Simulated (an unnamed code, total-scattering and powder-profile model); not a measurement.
## MgHF: G(r) from the structure

Space group P4/nmm (no. 129, origin choice 1), a = 3.3113 Å, c = 5.0419 Å.

| site | atom | x | y | z |
| --- | --- | --- | --- | --- |
| 2c | Mg | 1/2 | 0 | 0.7776 |
| 2c | F | 1/2 | 0 | 0.3852 |
| 2a | H | 1/2 | 1/2 | 0 |

A made-up structure: cell and coordinates come from a PBE relaxation of a made-up starting structure.

G(r) = 4πr[ρ(r) − ρ₀] is calculated in real space: each pair gives a Gaussian of variance (Ui + Uj)(1 − δ₂/r² + Qbroad²r²) and weight bi bj/⟨b⟩², damped by exp(−(Qdamp r)²/2) and cut at Qmax. Settings: neutron weights, Uiso Mg 0.004, F 0.0056, H 0.006 Å², Qmax 25 Å⁻¹, Qdamp 0.02 Å⁻¹, Qbroad 0 Å⁻¹, δ₂ 1 Å², r up to 12.0 Å.

Predict G(r) up to 12 Å.

| maximum (Å) | G (Å⁻²) | heaviest pairs near it |
| --- | --- | --- |
| 2.45 | 16.6 | Mg–F 2.481 Å, 4 per Mg on average; F–H 2.552 Å, 4 per F on average (negative weight); H–H 2.341 Å, 4 per H on average |
| 3.28 | 23.7 | F–F 3.311 Å, 4 per F on average; Mg–Mg 3.242 to 3.311 Å, 8 per Mg on average; H–H 3.311 Å, 4 per H on average |
| 3.69 | -0.5 | Mg–Mg 3.649 Å, 4 per Mg on average |

Weights bi bj/⟨b⟩² an atom pair: Mg–Mg 4.89, Mg–F 5.15, Mg–H -3.40, F–F 5.41, F–H -3.58, H–H 2.37.

Pairs of H with the other elements have negative weight and lower G where they fall. Further pairs under 3.3 Å, not among the heaviest above: Mg–F 1.978 Å, 1 per Mg; Mg–H 2.000 Å, 4 per Mg; F–F 2.612 Å, 4 per F; Mg–F 3.064 Å, 1 per Mg.

Maxima of clear prominence from the shortest distance on, r in Å (G in Å⁻²): 2.45 (16.6), 3.28 (23.7), 3.69 (-0.5), 4.57 (17.0), 5.26 (13.0), 5.63 (12.6), 5.99 (9.0), 6.63 (13.9), 7.37 (13.4), 7.68 (12.6), 8.12 (14.4), 8.93 (3.5), 9.41 (14.6), 9.92 (4.8), 10.53 (35.2), 11.07 (8.7), 11.65 (11.0).

r in Å, G in Å⁻²: 0.90 -1.2, 1.00 -1.4, 1.10 -1.4, 1.20 -1.7, 1.30 -1.7, 1.40 -1.9, 1.50 -2.1, 1.60 -2.1, 1.70 -2.5, 1.80 -2.8, 1.90 -8.3, 2.00 -15.4, 2.10 -10.6, 2.20 -1.9, 2.30 4.3, 2.40 14.2, 2.50 14.8, 2.60 4.7, 2.70 0.0, 2.80 -2.4, 2.90 -3.0, 3.00 0.3, 3.10 4.1, 3.20 16.4, 3.30 23.0, 3.40 5.4, 3.50 -10.2, 3.60 -5.1, 3.70 -0.5, 3.80 -6.3, 3.90 -10.4, 4.00 -12.4, 4.10 -21.6, 4.20 -29.8, 4.30 -21.5, 4.40 -1.2, 4.50 13.9, 4.60 16.6, 4.70 9.5, 4.80 -1.8, 4.90 -5.2, 5.00 1.4, 5.10 6.3, 5.20 11.2, 5.30 11.5, 5.40 0.4, 5.50 0.0, 5.60 11.5, 5.70 7.8, 5.80 -2.4, 5.90 3.0, 6.00 8.8, 6.10 -2.8, 6.20 -16.5, 6.30 -19.3, 6.40 -13.1, 6.50 2.1, 6.60 13.3, 6.70 12.5, 6.80 11.7, 6.90 9.6, 7.00 -3.2, 7.10 -21.2, 7.20 -20.0, 7.30 4.4, 7.40 12.4, 7.50 2.1, 7.60 6.9, 7.70 12.2, 7.80 0.6, 7.90 -6.1, 8.00 3.9, 8.10 14.2, 8.20 9.0, 8.30 0.5, 8.40 -1.6, 8.50 -7.7, 8.60 -12.3, 8.70 -8.3, 8.80 -3.2, 8.90 3.0, 9.00 -3.5, 9.10 -28.9, 9.20 -31.3, 9.30 -1.5, 9.40 14.5, 9.50 11.3, 9.60 6.2, 9.70 -1.9, 9.80 -1.8, 9.90 4.5, 10.00 2.1, 10.10 -3.6, 10.20 -5.3, 10.30 2.2, 10.40 19.1, 10.50 33.8, 10.60 28.0, 10.70 -5.8, 10.80 -30.6, 10.90 -17.8, 11.00 3.4, 11.10 8.1, 11.20 -4.8, 11.30 -19.7, 11.40 -15.5, 11.50 -1.2, 11.60 9.3, 11.70 8.5, 11.80 -3.6

Partial contributions at the maxima (each with its share of the baseline):

```
r (Å)  Mg-Mg   Mg-F  Mg-H   F-F    F-H   H-H
 2.50   -1.9   19.8   2.6   4.0  -10.4   0.6
 3.30   14.1   -4.8   3.1   5.7    2.5   2.4
 3.70    4.0   -1.9  -0.3  -3.0    2.0  -1.3
 4.60    0.9    1.6   4.6   5.6    3.7   0.2
 5.30   -3.8   13.6  -4.2   4.4   -0.5   2.1
 5.60    2.0    1.6   4.4  -3.9    5.5   1.9
 6.00   12.4   -9.5  -3.1   3.7    3.7   1.5
 6.60   -0.5   -2.5   6.0   9.1    1.7  -0.5
 7.40    6.6   -6.5   6.4   1.4    0.9   3.5
 7.70   -1.1   11.2   5.4  -6.0    5.3  -2.7
 8.10   -3.4    3.8   6.6   3.3    6.4  -2.5
 8.90   16.1  -11.4   2.5   3.3   -8.9   1.4
```

Run time: 15 s on 4 threads of Intel Xeon at 2.80GHz (Skylake/Cascade Lake), shared host (unnamed code, cell relaxation, PBE, MgHF, 6 atoms, k-mesh 8×8×5, cutoff 420 eV).

[Logs are printed without paths, hosts, clocks, repeated set-up lines and the standing remarks that a program may print on its own settings, such as how far it seeks lower states.]

[A formula made up here can match a known compound.]
